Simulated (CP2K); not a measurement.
# Core excitations of ethylene, part 2 of 2

Where do the core excitations of ethylene lie (C K edge), and which settings decide that?

CP2K 2026.2; core excitations of ethylene by linear-response TDDFT with core-valence separation.

So far. Step 4 (GW2X correction, C K edge): Against PBEh(45%) in aug-cc-pVTZ, the leading line moves by +4.83 eV, to 285.36 eV. Step 5 (Another functional, C K edge): Against PBEh(45%) in aug-cc-pVTZ, the leading line moves by +3.88 eV, to 284.41 eV; the strength of C1's goes from 0.0537 to 0.0636. The next line of C1 over the strength cut lies 4.05 eV higher, against 3.18.

**6. GW2X on another functional, C K edge**

Level of this step: core excitations by linear-response TDDFT with core-valence separation, all-electron GAPW, PBEh(60%), GW2X correction of the core level (CP2K).

Changed: functional from PBEh(45%) to PBEh(60%) and GW2X switched on. The orbitals of the earlier run with this functional and basis are copied in, so most of the SCF is skipped.

run.inp reads:

```
&GLOBAL
  PROJECT mol
  RUN_TYPE ENERGY
  PRINT_LEVEL LOW
  PREFERRED_DIAG_LIBRARY SCALAPACK
&END GLOBAL
&FORCE_EVAL
  &DFT
    BASIS_SET_FILE_NAME EMSL_BASIS_SETS
    POTENTIAL_FILE_NAME POTENTIAL
    AUTO_BASIS RI_XAS MEDIUM
    CHARGE 0
    &MGRID
      CUTOFF 300
      REL_CUTOFF 50
      NGRIDS 5
    &END MGRID
    &QS
      METHOD GAPW
    &END QS
    &POISSON
      PERIODIC NONE
      PSOLVER WAVELET
    &END POISSON
    &SCF
      SCF_GUESS RESTART
      EPS_SCF 1.0E-07
      MAX_SCF 60
    &END SCF
    &XC
      &XC_FUNCTIONAL
        &HYB_GGA_XC_PBEH
          _BETA 0.60
        &END HYB_GGA_XC_PBEH
      &END XC_FUNCTIONAL
      &HF
        FRACTION 0.6
        &MEMORY
          MAX_MEMORY 3000
        &END MEMORY
      &END HF
    &END XC
    &XAS_TDP
      &DONOR_STATES
        DEFINE_EXCITED BY_INDEX
        ATOM_LIST 1
        STATE_TYPES 1s
        N_SEARCH 2
        LOCALIZE
      &END DONOR_STATES
      TAMM_DANCOFF T
      N_EXCITED 30
      GRID C 150 200
      &KERNEL
        RI_REGION 3
        &XC_FUNCTIONAL
          &HYB_GGA_XC_PBEH
            _BETA 0.60
          &END HYB_GGA_XC_PBEH
        &END XC_FUNCTIONAL
        &EXACT_EXCHANGE
          FRACTION 0.6
        &END EXACT_EXCHANGE
      &END KERNEL
      &GW2X
      &END GW2X
    &END XAS_TDP
    &LOCALIZE
    &END LOCALIZE
  &END DFT
  &SUBSYS
    &CELL
      ABC 11 11 11
      PERIODIC NONE
    &END CELL
    &TOPOLOGY
      &CENTER_COORDINATES
      &END CENTER_COORDINATES
    &END TOPOLOGY
    &COORD
      C    -0.665870   -0.039091   -0.004487
      C     0.665870    0.039091    0.004487
      H    -1.292816    0.842460    0.136602
      H    -1.182442   -0.988341   -0.153679
      H     1.292816   -0.842460   -0.136602
      H     1.182442    0.988341    0.153679
    &END COORD
    &KIND C
      BASIS_SET aug-cc-pVTZ
      POTENTIAL ALL
    &END KIND
    &KIND H
      BASIS_SET aug-cc-pVTZ
      POTENTIAL ALL
    &END KIND
  &END SUBSYS
&END FORCE_EVAL
```

Run with:

```console
> OMP_NUM_THREADS=2 cp2k.psmp -i run.inp -o run.out
```

Numbers of over 12 decimals in the logs are rounded to 6 here.

Output:

```text
 [... SCF ...]
 Total energy:                                               -78.531962
 [...]
  # Start of calculations for donor state of type 1s for atom   1 of kind C
    The following localized MO(s) have been associated with the donor state(s)
    based on the overlap with the components of a minimal STO basis:
                                             Spin   MO index     overlap(sum)
                                                1          1          1.00752
[...]
4                        0.000004
      Final GW2X shift for this donor MO (eV):  -0.487022
    Calculations done:
    First singlet XAS excitation energy (eV):                283.921893
    Ionization potentials for XPS (GW2X):                    290.811960
  !===========================================================================!
  !     End of TDDFPT driven X-rays absorption spectroscopy calculations      !
  !===========================================================================!
 ENERGY| Total FORCE_EVAL ( QS ) energy [hartree]            -78.060926
```

Run time: 14 s. Hardware: 2 threads of Arm Neoverse V2, shared host; peak memory 2 GiB; 25 s of CPU time.

The closing ENERGY line (-78.061 Ha) differs from the SCF total energy (-78.532 Ha); it is printed after the GW2X step and isn't used here.

Against PBEh(45%) in aug-cc-pVTZ, the leading line moves by +3.39 eV, to 283.92 eV. The next line of C1 over the strength cut lies 4.05 eV higher, against 3.18.

| atom | GW2X shift (eV) | core ionisation energy (eV) | leading line (eV) | term value (eV) |
| --- | --- | --- | --- | --- |
| C1 | -0.49 | 290.81 | 283.92 | 6.89 |

**7. Another basis, C K edge**

Changed: basis from aug-cc-pVTZ to aug-cc-pVDZ.

run.inp reads:

```
&GLOBAL
  PROJECT mol
  RUN_TYPE ENERGY
  PRINT_LEVEL LOW
  PREFERRED_DIAG_LIBRARY SCALAPACK
&END GLOBAL
&FORCE_EVAL
  &DFT
    BASIS_SET_FILE_NAME EMSL_BASIS_SETS
    POTENTIAL_FILE_NAME POTENTIAL
    AUTO_BASIS RI_XAS MEDIUM
    CHARGE 0
    &MGRID
      CUTOFF 300
      REL_CUTOFF 50
      NGRIDS 5
    &END MGRID
    &QS
      METHOD GAPW
    &END QS
    &POISSON
      PERIODIC NONE
      PSOLVER WAVELET
    &END POISSON
    &SCF
      SCF_GUESS ATOMIC
      EPS_SCF 1.0E-07
      MAX_SCF 60
    &END SCF
    &XC
      &XC_FUNCTIONAL
        &HYB_GGA_XC_PBEH
          _BETA 0.45
        &END HYB_GGA_XC_PBEH
      &END XC_FUNCTIONAL
      &HF
        FRACTION 0.45
        &MEMORY
          MAX_MEMORY 3000
        &END MEMORY
      &END HF
    &END XC
    &XAS_TDP
      &DONOR_STATES
        DEFINE_EXCITED BY_INDEX
        ATOM_LIST 1
        STATE_TYPES 1s
        N_SEARCH 2
        LOCALIZE
      &END DONOR_STATES
      TAMM_DANCOFF T
      N_EXCITED 30
      GRID C 150 200
      &KERNEL
        RI_REGION 3
        &XC_FUNCTIONAL
          &HYB_GGA_XC_PBEH
            _BETA 0.45
          &END HYB_GGA_XC_PBEH
        &END XC_FUNCTIONAL
        &EXACT_EXCHANGE
          FRACTION 0.45
        &END EXACT_EXCHANGE
      &END KERNEL
    &END XAS_TDP
    &LOCALIZE
    &END LOCALIZE
  &END DFT
  &SUBSYS
    &CELL
      ABC 11 11 11
      PERIODIC NONE
    &END CELL
    &TOPOLOGY
      &CENTER_COORDINATES
      &END CENTER_COORDINATES
    &END TOPOLOGY
    &COORD
      C    -0.665870   -0.039091   -0.004487
      C     0.665870    0.039091    0.004487
      H    -1.292816    0.842460    0.136602
      H    -1.182442   -0.988341   -0.153679
      H     1.292816   -0.842460   -0.136602
      H     1.182442    0.988341    0.153679
    &END COORD
    &KIND C
      BASIS_SET aug-cc-pVDZ
      POTENTIAL ALL
    &END KIND
    &KIND H
      BASIS_SET aug-cc-pVDZ
      POTENTIAL ALL
    &END KIND
  &END SUBSYS
&END FORCE_EVAL
```

Output:

```text
 [... SCF ...]
 Total energy:                                               -78.502639
 [...]
  # Start of calculations for donor state of type 1s for atom   1 of kind C
    The following localized MO(s) have been associated with the donor state(s)
    based on the overlap with the components of a minimal STO basis:
                                             Spin   MO index     overlap(sum)
                                                1          1          0.99044
    The next best overlap for spin 1 is 0.00000 for MO with index    1
    Mulliken population analysis retricted to the associated MO(s) yields:
                                                  Spin  MO index     charge
                                                     1         1      0.990
    Calculations done:
    First singlet XAS excitation energy (eV):                280.926326
  !===========================================================================!
  !     End of TDDFPT driven X-rays absorption spectroscopy calculations      !
  !===========================================================================!
 ENERGY| Total FORCE_EVAL ( QS ) energy [hartree]            -78.502639
```

The job ended after 16 s (2 threads; peak memory 1.1 GiB; 27 s of CPU time).

Against PBEh(45%) in aug-cc-pVTZ, the leading line moves by +0.40 eV, to 280.93 eV. The next line of C1 over the strength cut lies 3.13 eV higher, against 3.18.

| atom | energy (eV) | states | strength, one atom |
| --- | --- | --- | --- |
| C1 (bonded to C and 2 H), 2 alike | 280.93 | 1 | 0.0519 |
|  | 284.06 | 1 | 0.0057 |
|  | 284.56 | 1 | 0.0182 |
|  | 285.70 | 1 | 0.0057 |

**8. Another basis, C K edge**

Changed: basis from aug-cc-pVTZ to 6-31G*.

run.inp reads:

```
&GLOBAL
  PROJECT mol
  RUN_TYPE ENERGY
  PRINT_LEVEL LOW
  PREFERRED_DIAG_LIBRARY SCALAPACK
&END GLOBAL
&FORCE_EVAL
  &DFT
    BASIS_SET_FILE_NAME EMSL_BASIS_SETS
    POTENTIAL_FILE_NAME POTENTIAL
    AUTO_BASIS RI_XAS MEDIUM
    CHARGE 0
    &MGRID
      CUTOFF 300
      REL_CUTOFF 50
      NGRIDS 5
    &END MGRID
    &QS
      METHOD GAPW
    &END QS
    &POISSON
      PERIODIC NONE
      PSOLVER WAVELET
    &END POISSON
    &SCF
      SCF_GUESS ATOMIC
      EPS_SCF 1.0E-07
      MAX_SCF 60
    &END SCF
    &XC
      &XC_FUNCTIONAL
        &HYB_GGA_XC_PBEH
          _BETA 0.45
        &END HYB_GGA_XC_PBEH
      &END XC_FUNCTIONAL
      &HF
        FRACTION 0.45
        &MEMORY
          MAX_MEMORY 3000
        &END MEMORY
      &END HF
    &END XC
    &XAS_TDP
      &DONOR_STATES
        DEFINE_EXCITED BY_INDEX
        ATOM_LIST 1
        STATE_TYPES 1s
        N_SEARCH 2
        LOCALIZE
      &END DONOR_STATES
      TAMM_DANCOFF T
      N_EXCITED 30
      GRID C 150 200
      &KERNEL
        RI_REGION 3
        &XC_FUNCTIONAL
          &HYB_GGA_XC_PBEH
            _BETA 0.45
          &END HYB_GGA_XC_PBEH
        &END XC_FUNCTIONAL
        &EXACT_EXCHANGE
          FRACTION 0.45
        &END EXACT_EXCHANGE
      &END KERNEL
    &END XAS_TDP
    &LOCALIZE
    &END LOCALIZE
  &END DFT
  &SUBSYS
    &CELL
      ABC 11 11 11
      PERIODIC NONE
    &END CELL
    &TOPOLOGY
      &CENTER_COORDINATES
      &END CENTER_COORDINATES
    &END TOPOLOGY
    &COORD
      C    -0.665870   -0.039091   -0.004487
      C     0.665870    0.039091    0.004487
      H    -1.292816    0.842460    0.136602
      H    -1.182442   -0.988341   -0.153679
      H     1.292816   -0.842460   -0.136602
      H     1.182442    0.988341    0.153679
    &END COORD
    &KIND C
      BASIS_SET 6-31G*
      POTENTIAL ALL
    &END KIND
    &KIND H
      BASIS_SET 6-31G*
      POTENTIAL ALL
    &END KIND
  &END SUBSYS
&END FORCE_EVAL
```

Output:

```text
 [... SCF ...]
 Total energy:                                               -78.489587
 [...]
  # Start of calculations for donor state of type 1s for atom   1 of kind C
    The following localized MO(s) have been associated with the donor state(s)
    based on the overlap with the components of a minimal STO basis:
                                             Spin   MO index     overlap(sum)
                                                1          1          0.99811
    The next best overlap for spin 1 is 0.00000 for MO with index    1
    Mulliken population analysis retricted to the associated MO(s) yields:
                                                  Spin  MO index     charge
                                                     1         1      0.999
    Calculations done:
    First singlet XAS excitation energy (eV):                280.953533
  !===========================================================================!
  !     End of TDDFPT driven X-rays absorption spectroscopy calculations      !
  !===========================================================================!
 ENERGY| Total FORCE_EVAL ( QS ) energy [hartree]            -78.489587
```

Wall time 10 s (2 threads); peak memory 0.97 GiB.

Against PBEh(45%) in aug-cc-pVTZ, the leading line moves by +0.42 eV, to 280.95 eV. The next line of C1 over the strength cut lies 4.77 eV higher, against 3.18.

| atom | energy (eV) | states | strength, one atom |
| --- | --- | --- | --- |
| C1 (bonded to C and 2 H), 2 alike | 280.95 | 1 | 0.0516 |
|  | 285.72 | 2 | 0.0547 |
|  | 289.78 | 1 | 0.0151 |
|  | 291.22 | 1 | 0.0119 |

**9. Full TDDFT, C K edge**

Changed: the Tamm–Dancoff approximation dropped. The orbitals of the earlier run with this functional and basis are copied in, so most of the SCF is skipped.

run.inp reads:

```
&GLOBAL
  PROJECT mol
  RUN_TYPE ENERGY
  PRINT_LEVEL LOW
  PREFERRED_DIAG_LIBRARY SCALAPACK
&END GLOBAL
&FORCE_EVAL
  &DFT
    BASIS_SET_FILE_NAME EMSL_BASIS_SETS
    POTENTIAL_FILE_NAME POTENTIAL
    AUTO_BASIS RI_XAS MEDIUM
    CHARGE 0
    &MGRID
      CUTOFF 300
      REL_CUTOFF 50
      NGRIDS 5
    &END MGRID
    &QS
      METHOD GAPW
    &END QS
    &POISSON
      PERIODIC NONE
      PSOLVER WAVELET
    &END POISSON
    &SCF
      SCF_GUESS RESTART
      EPS_SCF 1.0E-07
      MAX_SCF 60
    &END SCF
    &XC
      &XC_FUNCTIONAL
        &HYB_GGA_XC_PBEH
          _BETA 0.45
        &END HYB_GGA_XC_PBEH
      &END XC_FUNCTIONAL
      &HF
        FRACTION 0.45
        &MEMORY
          MAX_MEMORY 3000
        &END MEMORY
      &END HF
    &END XC
    &XAS_TDP
      &DONOR_STATES
        DEFINE_EXCITED BY_INDEX
        ATOM_LIST 1
        STATE_TYPES 1s
        N_SEARCH 2
        LOCALIZE
      &END DONOR_STATES
      TAMM_DANCOFF F
      N_EXCITED 30
      GRID C 150 200
      &KERNEL
        RI_REGION 3
        &XC_FUNCTIONAL
          &HYB_GGA_XC_PBEH
            _BETA 0.45
          &END HYB_GGA_XC_PBEH
        &END XC_FUNCTIONAL
        &EXACT_EXCHANGE
          FRACTION 0.45
        &END EXACT_EXCHANGE
      &END KERNEL
    &END XAS_TDP
    &LOCALIZE
    &END LOCALIZE
  &END DFT
  &SUBSYS
    &CELL
      ABC 11 11 11
      PERIODIC NONE
    &END CELL
    &TOPOLOGY
      &CENTER_COORDINATES
      &END CENTER_COORDINATES
    &END TOPOLOGY
    &COORD
      C    -0.665870   -0.039091   -0.004487
      C     0.665870    0.039091    0.004487
      H    -1.292816    0.842460    0.136602
      H    -1.182442   -0.988341   -0.153679
      H     1.292816   -0.842460   -0.136602
      H     1.182442    0.988341    0.153679
    &END COORD
    &KIND C
      BASIS_SET aug-cc-pVTZ
      POTENTIAL ALL
    &END KIND
    &KIND H
      BASIS_SET aug-cc-pVTZ
      POTENTIAL ALL
    &END KIND
  &END SUBSYS
&END FORCE_EVAL
```

Output:

```text
 [... SCF ...]
 Total energy:                                               -78.522703
 [...]
  # Start of calculations for donor state of type 1s for atom   1 of kind C
    The following localized MO(s) have been associated with the donor state(s)
    based on the overlap with the components of a minimal STO basis:
                                             Spin   MO index     overlap(sum)
                                                1          2          1.00952
    The next best overlap for spin 1 is 0.00000 for MO with index    1
    Mulliken population analysis retricted to the associated MO(s) yields:
                                                  Spin  MO index     charge
                                                     1         2      1.011
    Calculations done:
    First singlet XAS excitation energy (eV):                280.524376
  !===========================================================================!
  !     End of TDDFPT driven X-rays absorption spectroscopy calculations      !
  !===========================================================================!
 ENERGY| Total FORCE_EVAL ( QS ) energy [hartree]            -78.522703
```

It took 13 s on 2 threads; peak memory 1.8 GiB.

Against PBEh(45%) in aug-cc-pVTZ, the leading line moves by -0.01 eV, to 280.52 eV.

**10. The C K edge level by level**

| level | exact exchange (%) | C1 (eV) |
| --- | --- | --- |
| PBEh(45%) | 45 | 280.53 |
| PBEh(60%) | 60 | 284.41 |
| PBEh(45%) + GW2X | 45 | 285.36 |
| PBEh(60%) + GW2X | 60 | 283.92 |

Leading lines.

**11. What came out**

```json
{
  "C 1s ionisation energy, PBEh(45%) + GW2X": "C1 290.57 eV",
  "C K edge, leading lines, PBEh(45%) + GW2X": "C1 285.36 eV"
}
```

**Reading.** With GW2X the ionisation energy of C1 follows the functional less (290.57 and 290.81 eV) than the term value does (5.21 and 6.89 eV). At the C K edge the leading line of C1 moves from 280.5 eV (PBEh(45%)) to 284.4 eV (PBEh(60%)); with GW2X it lies at 285.4 eV (PBEh(45%)) and 283.9 eV (PBEh(60%)). Not shown: PBE at the C K edge, which gave a spurious low root or one that runs against the share of exact exchange. Lines are vertical, at one geometry, with no vibrational structure. GW2X ionisation energies and lines can be off by 1 to 2 eV either way, and a good line position may hide errors that cancel. These values hold no scalar relativity, about 0.1 eV for C 1s. Rydberg lines, and the discretised continuum above threshold, depend on the basis and the box.

[Banner, clock and machine lines of the logs are left out without a mark of their own.]

[Logs are printed without paths, hosts, clocks, repeated set-up lines and the standing remarks that a program may print on its own settings, such as how far it seeks lower states.]

[Hosts, paths, dates, database ids (printed as entryN), source tags and the programs' standing remarks are cut or masked in the printed files.]
